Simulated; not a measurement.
**From contact to tunnelling in a linear Tl chain**

How fast does the current decay across a gap in a linear Tl chain?

Main program and level: unnamed code; DFT PBE, plane waves, PAW; relaxation of a chain's period, in the first sound run; inputs show where later runs differ.

## 1. Starting point

The cell holds 1 atom: 1 Tl. Its edges and angles: a = 7.500 Å, b = 7.500 Å, c = 2.697 Å, α = 90.0°, β = 90.0°, γ = 90.0°. Vacuum lies along a and b. The structure's axis is c.

## 2. Relaxation of atoms and period

Band widths follow the bond lengths, so the chain is relaxed first. The atoms and the third cell vector are free; the box across stays fixed as vacuum. Moments are seeded so that a magnetic state can form if it lies lower. A Fermi-Dirac smearing is set since the result may be a metal. The pressure printed is a third of the stress's trace over the whole box, vacuum included; only the stress along the axis is relaxed.

The input, input.yaml:

```yaml
crystal:
  lattice:
    - [7.5, 0.0, 0.0]
    - [0.0, 7.5, 0.0]
    - [0.0, 0.0, 2.697]
  atoms:
    - { symbol: Tl, position: [0.5, 0.5, 0.0], spin: 0.5 }
magnetization:
  spin_polarized: true
kpoints:
  mp_grid: { grid: [1, 1, 30] }
scf:
  occupations: { method: fermi_dirac, width: 0.05 }
hamiltonian:
  xc: pbe
relax:
  cell: { fix: [a, b, alpha, beta, gamma] }
  max_steps: 60
```

Run with:

```bash
dft run input.yaml --threads 4 --pin off --max-ram 8192MiB --backend cpu --events-out ev --progress --plain --runs-dir out
```

Numbers of over 12 decimals in the logs are rounded to 6 here.

What it wrote:

```text
Engine: dft, x86_64-unknown-linux-gnu
Pseudopotentials: kind: paw
Pseudopotential: Tl, paw, valence charge 13, recommended cutoff 420 eV (normal), Tl.paw
Functional definition: PBE
  parameter kappa = 0.804
  parameter beta = 0.066725
  exchange = pbe_x(kappa = kappa, mu = beta*pi^2/3)
  correlation = pbe_c(beta = beta)
Crystal: 1 atoms, lattice volume = 151.706 Å³
Basis set: ecut = 420 eV, 3017 PW (Γ), exchange–correlation on 108×108×40 points (8 copies of the dense FFT grid, shifted against one another)
Bands: 11, of which v1, the nominal top of the filled ones, is band 7 counted from 1 (6 counted from 0)
Symmetry: 16 space group operations
Space group: P4/mmm (ITA 123), of the structure as read, at distance tolerance 5.3e-5 Å
Magnetic group: BNS 123.339 (UNI 999), of the structure as read, at distance tolerance 5.3e-5 Å
k-points: 16 of 30
Non-local potential: Tl, projectors of the file, l = 0: 2, l = 1: 2, l = 2: 2, l = 3: 1
PAW form: soft (Blöchl's): semilocal exchange-correlation on the pseudo side does not see the compensation charge
PAW one-centre angular grid: Tl, 590 points (default); XC on 64 Gauss nodes
Initial density: superposition of atomic densities (neutral atoms: chi_scale 0, normalization atom)
Starting moments: Σ|m| = 0.5 μB on 1 of 1 site
Initial wavefunctions: pseudopotential atomic-orbital guess
Functional: x = pbe(κ = 0.804, μ = 0.219515), c = pbe(β = 0.066725)
iter 1 solved again at ethr=9.36e-4 eV; its pass at ethr=3.10e-3 eV (dr2=1.22e-1 eV) is discarded
SCF iter   1: F=—  HF=-11442.931928 eV  |F-HF|=—  |Δ(HF+E_count)|=         —  Δρ=9.94e-3 (↑9.94e-3 ↓8.07e-3)  dr2=1.25e-1  dr2_m=9.51e-2  M=0.102 μB ∫|m|=0.102 μB  β_m=0.30  ethr=9.36e-4  ⟨swp⟩=1.0  Hψ=2858  notcnv=0
preconditioner: auto → none  [insulator: Δε(μ)=0.121 eV  Ē_g=14.130 eV  σ=0.050 eV  W_gap=0.54  n_scr=12 (ndim 8)  ℏωp=10.9 eV  f_vac=0.605  D(μ)=1.58/eV (n_scr^D=8)  ε∞_Penn≈1.6]
SCF iter   2: F=—  HF=-11442.919198 eV  |F-HF|=—  |Δ(HF+E_count)|=   1.27e-2  Δρ=6.78e-3 (↑6.78e-3 ↓5.88e-3)  dr2=4.69e-2  dr2_m=4.85e-2  M=0.083 μB ∫|m|=0.083 μB  β_m=0.30  ethr=9.36e-4  ⟨swp⟩=2.0  Hψ=423  notcnv=0
preconditioner: auto → LDOS  [metal: Δε(μ)=0.107 eV  Ē_g=14.087 eV  σ=0.050 eV  W_gap=0.49  n_scr=12 (ndim 8)  ℏωp=10.9 eV  f_vac=0.618  D(μ)=1.46/eV (n_scr^D=8)]
spin=Collinear: LDOS preconditioning applied to the charge; magnetization (m = ρ↑ − ρ↓) channel mixes plain (no charge-response kernel on spin).
SCF iter   3: F=—  HF=-11442.912279 eV  |F-HF|=—  |Δ(HF+E_count)|=   6.92e-3  Δρ=4.47e-3 (↑3.99e-3 ↓4.47e-3)  dr2=9.67e-4  dr2_m=2.45e-2  M=0.072 μB ∫|m|=0.072 μB  β_m=0.30  ethr=3.61e-4  ⟨swp⟩=2.6  Hψ=708  notcnv=0
SCF iter   4: F=—  HF=-11442.915821 eV  |F-HF|=—  |Δ(HF+E_count)|=   3.54e-3  Δρ=3.00e-3 (↑2.96e-3 ↓3.00e-3)  dr2=1.57e-4  dr2_m=1.23e-2  M=0.065 μB ∫|m|=0.065 μB  β_m=0.30  ethr=7.44e-6  ⟨swp⟩=2.8  Hψ=780  notcnv=0  defer=8
SCF iter   5: F=—  HF=-11442.917695 eV  |F-HF|=—  |Δ(HF+E_count)|=   1.87e-3  Δρ=2.14e-3 (↑2.14e-3 ↓2.09e-3)  dr2=3.00e-5  dr2_m=6.21e-3  M=0.058 μB ∫|m|=0.058 μB  β_m=0.30  ethr=1.21e-6  ⟨swp⟩=1.9  Hψ=423  notcnv=0  defer=8
SCF iter   6: F=—  HF=-11442.918646 eV  |F-HF|=—  |Δ(HF+E_count)|=   9.51e-4  Δρ=1.51e-3 (↑1.51e-3 ↓1.50e-3)  dr2=2.02e-6  dr2_m=3.14e-3  M=0.053 μB ∫|m|=0.053 μB  β_m=0.30  ethr=2.31e-7  ⟨swp⟩=2.3  Hψ=534  notcnv=0  defer=8
SCF iter   7: F=—  HF=-11442.919148 eV  |F-HF|=—  |Δ(HF+E_count)|=   5.02e-4  Δρ=1.07e-3 (↑1.07e-3 ↓1.07e-3)  dr2=6.88e-7  dr2_m=1.59e-3  M=0.048 μB ∫|m|=0.048 μB  β_m=0.30  ethr=1.55e-8  ⟨swp⟩=2.0  Hψ=561  notcnv=0  defer=8
Mixer restart at iter 7: flushing history
spin-set hold released at iteration 7 (site moments contracting): the magnetisation degrees of freedom join the quasi-Newton model from the next iteration; the mixer history was flushed
SCF iter   8: F=—  HF=-11442.919418 eV  |F-HF|=—  |Δ(HF+E_count)|=   2.71e-4  Δρ=7.63e-4 (↑7.63e-4 ↓7.63e-4)  dr2=4.00e-7  dr2_m=8.09e-4  M=0.043 μB ∫|m|=0.044 μB  β_m=0.65  ethr=5.29e-9  ⟨swp⟩=2.0  Hψ=561  notcnv=0  defer=8
SCF iter   9: F=—  HF=-11442.919791 eV  |F-HF|=—  |Δ(HF+E_count)|=   3.73e-4  Δρ=6.56e-5 (↑6.56e-5 ↓6.45e-5)  dr2=2.76e-8  dr2_m=5.88e-6  M=0.026 μB ∫|m|=0.027 μB  β_m=0.82  ethr=3.08e-9  ⟨swp⟩=3.0  Hψ=612  notcnv=0  defer=8
SCF iter  10: F=—  HF=-11442.919827 eV  |F-HF|=—  |Δ(HF+E_count)|=   3.59e-5  Δρ=4.89e-5 (↑4.89e-5 ↓4.89e-5)  dr2=8.59e-9  dr2_m=3.32e-6  M=0.020 μB ∫|m|=0.021 μB  β_m=0.91  ethr=2.12e-10  ⟨swp⟩=5.3  Hψ=1282  notcnv=0
SCF iter  11: F=—  HF=-11442.919880 eV  |F-HF|=—  |Δ(HF+E_count)|=   5.28e-5  Δρ=5.21e-6 (↑5.21e-6 ↓4.80e-6)  dr2=8.52e-8  dr2_m=1.60e-8  M=0.001 μB ∫|m|=0.001 μB  β_m=0.87  ethr=6.61e-11  ⟨swp⟩=6.1  Hψ=1388  notcnv=0
SCF iter  12: F=—  HF=-11442.919880 eV  |F-HF|=—  |Δ(HF+E_count)|=   2.21e-7  Δρ=1.90e-6 (↑1.90e-6 ↓1.76e-6)  dr2=1.38e-8  dr2_m=7.48e-10  M=0.000 μB ∫|m|=0.000 μB  β_m=0.80  ethr=6.61e-11  ⟨swp⟩=4.2  Hψ=1098  notcnv=0
SCF iter  13: F=—  HF=-11442.919880 eV  |F-HF|=—  |Δ(HF+E_count)|=   1.02e-8  Δρ=4.47e-7 (↑4.47e-7 ↓4.01e-7)  dr2=7.23e-10  dr2_m=4.37e-11  M=0.000 μB ∫|m|=0.000 μB  β_m=0.90  ethr=6.61e-11  ⟨swp⟩=3.4  Hψ=915  notcnv=0
SCF iter  14: F=-11442.919880 eV  HF=-11442.919880 eV  |F-HF|=6.37e-11  |Δ(HF+E_count)|=   2.12e-9  Δρ=7.45e-8 (↑7.02e-8 ↓7.45e-8)  dr2=3.14e-11  dr2_m=4.43e-13  M=0.000 μB ∫|m|=0.000 μB  ethr=5.57e-12  ⟨swp⟩=2.8  Hψ=726  notcnv=0
WARN: the starting moments were not kept: the SCF closed with an absolute magnetisation of 7.9e-6 μB, where they sum to 0.5 μB in size (1 site). That is at most 0.1 of that sum. Measured as dr2_m measures the in/out step, that magnetisation stands 3.2e-12 eV from none, at or under the dr2_threshold of 1.0e-7 eV: it is no larger than a step whose dr2_m would equal this threshold. The system may hold no moment; this SC [...]
SCF 1 converged in 14 iterations: F = -11442.919880 eV  dr2 = 3.14e-11
  greatest PAW one-centre occupation: 0.964 electrons in one spin orbital (limit 2), on the Tl atom at site 0 (counted from 0), in its partial waves of l = 2
relax step   1: F+E_penalty+E_count = -11442.91988047 eV  Δ(F+E_penalty+E_count) = +0.000e0 eV  max|allowed force component| = 0.000e0 eV/Å  Δτ_max = 0.0000 Å  P = +1.331 GPa  Ω = 151.706 Å³  fix = [a, b, alpha, beta, gamma]  reactions: a +0.220, b +0.220 GPa  (14 SCF iters, dr2 threshold 1.00e-7 eV, accepted)
Crystal: 1 atoms, lattice volume = 159.145 Å³
Basis set: ecut = 420 eV, 3129 PW (Γ), exchange–correlation on 108×108×40 points (8 copies of the dense FFT grid, shifted against one another)
[...]
iter 8 did not close the SCF: its close was put off for a magnetic moment that had not settled (scf_convergence_deferred on its scf_iter line)
SCF iter   8: F=-11443.101378 eV  HF=-11443.101378 eV  |F-HF|=3.73e-9  |Δ(HF+E_count)|=   3.90e-8  Δρ=7.12e-7 (↑7.12e-7 ↓7.04e-7)  dr2=3.13e-12  dr2_m=7.64e-10  M=-0.005 μB ∫|m|=0.005 μB  β_m=0.80  ethr=1.00e-12  ⟨swp⟩=1.0  Hψ=1267  notcnv=0
iter 9 did not close the SCF: its close was put off for a magnetic moment that had not settled (scf_convergence_deferred on its scf_iter line)
SCF iter   9: F=-11443.101378 eV  HF=-11443.101378 eV  |F-HF|=1.56e-10  |Δ(HF+E_count)|=   1.50e-7  Δρ=1.49e-7 (↑1.49e-7 ↓1.40e-7)  dr2=1.08e-12  dr2_m=3.16e-11  M=-0.001 μB ∫|m|=0.001 μB  β_m=0.93  ethr=1.00e-12  ⟨swp⟩=1.0  Hψ=1534  notcnv=0
SCF iter  10: F=-11443.101378 eV  HF=-11443.101378 eV  |F-HF|=0.00e0  |Δ(HF+E_count)|=   6.74e-9  Δρ=5.13e-9 (↑5.13e-9 ↓4.31e-9)  dr2=3.73e-14  dr2_m=2.79e-14  M=-0.000 μB ∫|m|=0.000 μB  ethr=1.00e-12  ⟨swp⟩=1.0  Hψ=1309  notcnv=0
the starting moments were not kept: the SCF closed with an absolute magnetisation of 1.6e-5 μB, where they sum to 0.5 μB in size (1 site). That is at most 0.1 of that sum. Measured as dr2_m measures the in/out step, that magnetisation stands 1.1e-11 eV from none, at or under the dr2_threshold of 1.0e-7 eV: it is no larger than a step whose dr2_m would equal this threshold.
SCF 3 converged in 10 iterations: F = -11443.101378 eV  dr2 = 3.73e-14
relax step   3: F+E_penalty+E_count = -11443.10137834 eV  Δ(F+E_penalty+E_count) = -6.404e-2 eV  max|allowed force component| = 0.000e0 eV/Å  Δτ_max = 0.0000 Å  P = +0.328 GPa  Ω = 166.540 Å³  energy of the carried Pulay correction = -9.188e-4 eV  fix = [a, b, alpha, beta, gamma]  reactions: a +0.183, b +0.183 GPa  (10 SCF iters, dr2 threshold 1.00e-7 eV, accepted)
[...]
relax step   4: F+E_penalty+E_count = -11443.10792073 eV  Δ(F+E_penalty+E_count) = -6.542e-3 eV  max|allowed force component| = 0.000e0 eV/Å  Δτ_max = 0.0000 Å  P = +0.155 GPa  Ω = 169.654 Å³  energy of the carried Pulay correction = -1.098e-3 eV  fix = [a, b, alpha, beta, gamma]  reactions: a +0.182, b +0.182 GPa  (10 SCF iters, dr2 threshold 1.00e-7 eV, accepted)
[...]
relax step   5: F+E_penalty+E_count = -11443.10812207 eV  Δ(F+E_penalty+E_count) = -2.013e-4 eV  max|allowed force component| = 0.000e0 eV/Å  Δτ_max = 0.0000 Å  P = +0.129 GPa  Ω = 170.263 Å³  energy of the carried Pulay correction = -1.133e-3 eV  fix = [a, b, alpha, beta, gamma]  reactions: a +0.181, b +0.181 GPa  (9 SCF iters, dr2 threshold 2.57e-8 eV, accepted)
Basis set: ecut = 420 eV, 3339 PW (Γ), exchange–correlation on 108×108×48 points (8 copies of the dense FFT grid, shifted against one another)
Initial wavefunctions: pseudopotential atomic-orbital guess (no wavefunctions were taken with the density)
iter 1 solved again at ethr=9.86e-8 eV; its pass at ethr=3.10e-3 eV (dr2=1.28e-5 eV) is discarded
SCF iter   1: F=—  HF=-11443.109066 eV  |F-HF|=—  |Δ(HF+E_count)|=         —  Δρ=2.59e-5 (↑2.59e-5 ↓2.59e-5)  dr2=4.70e-7  dr2_m=8.67e-13  M=-0.000 μB ∫|m|=0.000 μB  β_m=0.30  ethr=9.86e-8  ⟨swp⟩=3.4  Hψ=3224  notcnv=0
preconditioner: auto → none  [insulator: Δε(μ)=0.112 eV  Ē_g=13.364 eV  σ=0.050 eV  W_gap=0.51  n_scr=12 (ndim 8)  ℏωp=10.3 eV  f_vac=0.636  D(μ)=2.60/eV (n_scr^D=8)  ε∞_Penn≈1.6]
SCF iter   2: F=—  HF=-11443.109068 eV  |F-HF|=—  |Δ(HF+E_count)|=   2.25e-6  Δρ=1.81e-5 (↑1.81e-5 ↓1.81e-5)  dr2=2.17e-7  dr2_m=8.67e-13  M=-0.000 μB ∫|m|=0.000 μB  β_m=0.59  ethr=3.62e-9  ⟨swp⟩=2.0  Hψ=414  notcnv=0
SCF iter   3: F=—  HF=-11443.109077 eV  |F-HF|=—  |Δ(HF+E_count)|=   8.55e-6  Δρ=1.92e-6 (↑1.92e-6 ↓1.92e-6)  dr2=6.17e-9  dr2_m=9.54e-13  M=-0.000 μB ∫|m|=0.000 μB  β_m=0.56  ethr=1.67e-9  ⟨swp⟩=2.0  Hψ=576  notcnv=0
SCF iter   4: F=—  HF=-11443.109077 eV  |F-HF|=—  |Δ(HF+E_count)|=   9.00e-8  Δρ=3.43e-7 (↑3.43e-7 ↓3.35e-7)  dr2=3.20e-10  dr2_m=1.01e-12  M=-0.000 μB ∫|m|=0.000 μB  β_m=0.78  ethr=4.75e-11  ⟨swp⟩=2.0  Hψ=576  notcnv=0
SCF iter   5: F=—  HF=-11443.109086 eV  |F-HF|=—  |Δ(HF+E_count)|=   9.75e-6  Δρ=8.14e-8 (↑6.03e-8 ↓8.14e-8)  dr2=1.39e-10  dr2_m=1.15e-12  M=-0.000 μB ∫|m|=0.000 μB  β_m=0.59  ethr=2.46e-12  ⟨swp⟩=3.2  Hψ=652  notcnv=0
SCF iter   6: F=—  HF=-11443.109086 eV  |F-HF|=—  |Δ(HF+E_count)|=   1.06e-9  Δρ=5.62e-8 (↑3.88e-8 ↓5.62e-8)  dr2=4.39e-11  dr2_m=1.18e-12  M=-0.000 μB ∫|m|=0.000 μB  β_m=0.80  ethr=1.07e-12  ⟨swp⟩=1.6  Hψ=385  notcnv=0
SCF iter   7: F=-11443.109086 eV  HF=-11443.109086 eV  |F-HF|=5.46e-12  |Δ(HF+E_count)|=  8.04e-10  Δρ=3.02e-8 (↑3.02e-8 ↓2.89e-8)  dr2=1.97e-13  dr2_m=1.33e-12  M=-0.000 μB ∫|m|=0.000 μB  ethr=1.00e-12  ⟨swp⟩=4.0  Hψ=1482  notcnv=0
the starting moments were not kept: the SCF closed with an absolute magnetisation of 1.1e-4 μB, where they sum to 0.5 μB in size (1 site). That is at most 0.1 of that sum.
SCF 6 converged in 7 iterations: F = -11443.109086 eV  dr2 = 1.97e-13
relax step   6: F+E_penalty+E_count = -11443.10908641 eV  Δ(F+E_penalty+E_count) = -9.643e-4 eV  max|allowed force component| = 0.000e0 eV/Å  Δτ_max = 0.0000 Å  P = +0.133 GPa  Ω = 170.263 Å³  fix = [a, b, alpha, beta, gamma]  reactions: a +0.179, b +0.179 GPa  stress off target by 3.99e-2 GPa on what of the cell is left free  SCF on the basis re-selected at this cell (its energy is not comparable with the rows above)  (7 SCF iters)
basis re-selected at this cell: Δ(F+E_penalty+E_count) = -9.643e-4 eV, ΔP = +0.004 GPa vs the last step (what re-selecting the basis moved, of the pressure what is left beyond the Pulay correction that the steps carried, after the strain that the cell walked since its last selection, with what the two solves' SCF thresholds leave and, on support functions, any second-order correction that the steps lacked; it is no measure of the basis error at this ecutwfc). The dense FFT grid was sized anew with the basis: this SCF ran on 54×54×24 points, the steps before it on 54×54×20, so part of this shift can come from that change (see relax.cell in the input reference). [rest of the remark cut]
SCF converged after 7 iterations
Magnetization: -0.0001 μB (6.4999 up, 6.5001 down)
Absolute magnetization: 0.0001 μB (∫|ρ↑−ρ↓|, with the PAW one-centre terms)
Spin contamination: 0.0000 ħ² per cell (⟨S²⟩ above its minimum at these occupations)
Per-site moments (μB) at R_I (Å): [(-2.6217655229434417e-5, 1.248597)]
Free energy (F): -11443.109086 eV
Harris-Foulkes:  -11443.109086 eV  (|F-HF|=5.46e-12)
Internal energy: -11443.087531 eV  (E = F + TS)
E sigma→0 (E₀):  -11443.098309 eV
Entropy (-TS):   -0.021555 eV (-21.555 meV/atom)
Fermi energy:    -0.719831 eV
--- Per-component energies (eV) ---
  E_band       = -142.399859
  E_kinetic    = 332.446444
  E_local      = -2184.597159  (includes V_loc(G=0)·N_el)
  E_nonlocal   = 317.122705
  E_hartree    = 902.434420
  E_xc         = -229.649280
  E_vxc        = -140.487076  (∫ρ·V_xc dr)
  E_paw        = -10163.503138  (= ΣΔE_a)
  E_vpaw       = -271.753665  (= ΣTr[D̂ρ^β])
  E_aug_tail   = 0.000033  (compensation charges beyond the density's cutoff)
  E_ewald      = -417.341556
  E_smearing   = -0.021555  (= −TS)
  E_closure    = 0.000000  (closes the sum)
  Σ components = -11443.109086   (vs F -11443.109086, Δ=0.00e0)
--- Forces (eV/Å), atoms counted from 1 ---
  atom   1  Tl     0.00000000     0.00000000     0.00000000
  max |Σ_I F_I| component: 1.89e-29 eV/Å
--- Stress (GPa, compression-positive) ---
        0.179318      -0.000000      -0.000000
       -0.000000       0.179318       0.000000
       -0.000000       0.000000       0.039861
  P = ⅓ Tr σ = 0.1328 GPa (1.328 kbar)
--- Relaxed structure (5 steps of the walk, 5 accepted, 1 SCFs on fresh bases) ---
  F+E_penalty+E_count = -11443.10908641 eV   max|allowed force component| = 0.000e0 eV/Å   (the final SCF, on the basis selected at the relaxed cell)
  cell:  # Å, volume = 170.2632 Å³
    - [7.5, 0, 0]
    - [0, 7.5, 0]
    - [0, 0, 3.026901]
  atoms:
    - { symbol: Tl, position: [0.5, 0.5, 0.0] }
```

It took 11 s on 4 threads of Intel Xeon Platinum 8488C (Sapphire Rapids), shared host; peak memory 0.55 GiB; 21 s of CPU time.

Relaxation path:

```tsv
step	energy less that of the first step (eV)	largest force component (eV/Å)	pressure (GPa)	volume (Å³)
1	0.0000	0.0000	1.33	151.71
2	-0.1175	0.0000	0.83	159.14
3	-0.1815	0.0000	0.33	166.54
4	-0.1880	0.0000	0.15	169.65
5	-0.1882	0.0000	0.13	170.26
6*	-0.1892	0.0000	0.13	170.26
```

Relaxation steps marked * repeat the geometry before them on a plane-wave basis chosen anew for their cell, so energy and pressure can jump there.

```tsv
cell as run	before	after	change
c (Å)	2.697	3.027	+12.2 %
```

Final coordinates:

```xyz
1
Lattice="7.5000 0.0000 0.0000 0.0000 7.5000 0.0000 0.0000 0.0000 3.0269" Properties=species:S:1:pos:R:3
Tl    3.7500    3.7500    0.0000
```

This step gave:

| Item | Value |
| --- | --- |
| energy at zero smearing | -11443.0983 eV |
| cell length along the wire | 3.027 Å |

The cell's length comes to 3.027 Å with no moment. That is +12 % against the start, more than a small adjustment.

The cell grew by 12.2 % in its periodic edges.

## 3. Bands of the perfect wire

This step: DFT PBE, plane waves, PAW; channels and complex bands of a perfect chain.

At the relaxed period the Bloch states of the perfect chain are found at each energy: those that move forward count the open channels, and those that decay describe how a disturbance dies away inside the wire itself. An energy step of 0.035 eV is under the 0.039 eV that the program asks for its thermal average at 300 K.

The input, input.yaml:

```yaml
crystal:
  lattice:
    - [7.5, 0.0, 0.0]
    - [0.0, 7.5, 0.0]
    - [0.0, 0.0, 3.0269014336]
  atoms:
    - { symbol: Tl, position: [0.5, 0.5, 0.0] }
kpoints:
  mp_grid: { grid: [1, 1, 27] }
scf:
  occupations: { method: fermi_dirac, width: 0.05 }
hamiltonian:
  xc: pbe
output:
  transmission:
    e_range: [-2, 2]
    de: 0.035
    kmesh: [1, 1]
    reduced_basis: true
    leads: [[0, 0]]
```

What it wrote:

```text
[...]
Crystal: 1 atoms, lattice volume = 170.263 Å³
Basis set: ecut = 420 eV, 3339 PW (Γ)
Bands: 11, of which v1, the nominal top of the filled ones, is band 7 counted from 1 (6 counted from 0)
Symmetry: 16 space group operations
[...]
k-points: 14 of 27
[...]
SCF iter   1: F=—  HF=-11443.101342 eV  |F-HF|=—  |Δ(HF+E_count)|=         —  Δρ=9.36e-4  dr2=4.58e-3  ethr=1.77e-3  ⟨swp⟩=5.3  Hψ=923  notcnv=0
[...]
SCF iter   6: F=-11443.103548 eV  HF=-11443.103548 eV  |F-HF|=8.93e-8  |Δ(HF+E_count)|=   1.08e-6  Δρ=3.95e-6  dr2=2.67e-8  ethr=7.69e-10  ⟨swp⟩=5.1  Hψ=641  notcnv=0
SCF 1 converged in 6 iterations: F = -11443.103548 eV  dr2 = 2.67e-8
[...]
transmission: 4 of 24 steps passed
transmission: 8 of 24 steps passed
[...]
transmission: 24 of 24 steps passed
SCF converged after 6 iterations
Free energy (F): -11443.103548 eV
[...]
Internal energy: -11443.077874 eV  (E = F + TS)
E sigma→0 (E₀):  -11443.090711 eV
Entropy (-TS):   -0.025675 eV (-25.675 meV/atom)
Fermi energy:    -0.713070 eV
[...]
--- Band table (eV; the first three rows and the last of 14) ---
  k-point 0: bands = [... 3 lower, -12.4175, -12.4175, -8.2912, -0.8604, -0.8604, 1.3412, 2.8254, 4.6409]
  k-point 1: bands = [... 3 lower, -12.4251, -12.4251, -8.2709, -0.8323, -0.8323, 1.3630, 2.8473, 4.6619]
  k-point 2: bands = [... 3 lower, -12.4474, -12.4474, -8.2093, -0.7486, -0.7486, 1.4284, 2.9129, 4.7247]
  k-point 13: bands = [... 3 lower, -12.6822, -12.1753, -4.6467, -1.8706, 2.4669, 2.4669, 5.1137, 5.6253]
--- Transmission ---
  basis      : 497 plane waves across, 4 finite elements along
  points     : 1, standing for a mesh of 1 x 1
  filling    : by the input's occupations and mesh, since the crystals that have channels conduct as metals do. If one of these is a semiconductor, that mesh has misplaced its level
  energies   : 115 from -2.000000 to 1.990000 eV about the Fermi level, 0.035000 eV apart; the leads are filled to 0.000000 eV, and channels, transmission and decay are at -0.005000 eV
  crystal 0  : Tl1, at the sites [0, 0], period 3.0269 Å: whole cells are its period
    offset         : up to 0.0000 Å between an atom of the period and one for which it stands
    filled         : 13.8 meV over the level at which it is neutral
    channels       : 3.000000e0 a spin
    conductance    : 4.1231e14 S/m² at 300 K; may be off by some 0.0 % by where its bands' edges are placed, 0.2 % from the distance to neutral
```

The job ended after 6 s (4 threads; peak memory 0.55 GiB).

In the SCF lines HF is the Harris–Foulkes energy and dr2 the Hartree energy of the density residual, in eV; the loop may stop once dr2 is under the threshold and the program's other checks hold. Hψ counts applications of the Hamiltonian.

Numbers from this step:

* energy at zero smearing: -11443.0907 eV
* channels at the energy nearest the Fermi level, one spin: 3
* conductance of the lead as this run defines it: 2.993 G₀
* band gap: 0 eV

Table of open channels of the lead, one spin by energy, zero at the Fermi level:

```tsv
energy (eV)	open channels of the lead, one spin
-1.405	0
-1.195	1
-0.985	1
-0.810	1
-0.600	1
-0.390	1
-0.215	1
-0.005	3
0.205	3
0.415	3
0.590	3
0.800	3
1.010	3
1.185	3
1.395	3
1.605	3
1.815	3
```

The slowest values at each energy, most degenerate partners merged, listed up to 1.5 1/Å. The Im kz of the slowest decaying states by energy, zero at the Fermi level:

```tsv
energy (eV)	decay 1 (Å⁻¹)	decay 2 (Å⁻¹)	decay 3 (Å⁻¹)	decay 4 (Å⁻¹)
-2.0000	0.113	0.592	1.05	1.23
-1.7550	0.0986	0.555	1.02	1.20
-1.5100	0.0757	0.515	0.987	1.17
-1.2650	0.0299	0.470	0.952	1.14
-0.9850	0.41	0.910	1.11	1.21
-0.7400	0.347	0.873	1.08	1.19
-0.4950	0.268	0.833	1.05	1.17
-0.2500	0.146	0.792	1.01	1.15
-0.0050	0.749	0.980	1.13	1.23
0.2400	0.702	0.946	1.10	1.21
0.4850	0.653	0.910	1.08	1.18
0.7650	0.592	0.867	1.05	1.14
1.0100	0.532	0.828	1.02	1.11
1.2550	0.466	0.786	0.995	1.08
1.5000	0.388	0.743	0.967	1.05
1.7450	0.290	0.697	0.938	1.01
```

By hand: the program gives 4.1231 × 10^14 S/m² over the cell's cross-section of 56.25 Å² = 5.625 × 10^-19 m², so one cell conducts 2.319 × 10^-4 S. Divided by G0 = 2e²/h = 7.748 × 10^-5 S this is 2.99 G0, a resistance of 4.31 kΩ.

At the computed energy nearest the Fermi level there are 3 channels a spin, and the thermal average gives 2.99 G₀.

(Continued in part 2 of 4.)

[Logs are printed without paths, hosts, clocks, repeated set-up lines and the standing remarks that a program may print on its own settings, such as how far it seeks lower states.]

[Hosts, paths, dates, database ids (printed as entryN), source tags and the programs' standing remarks are cut or masked in the printed files.]
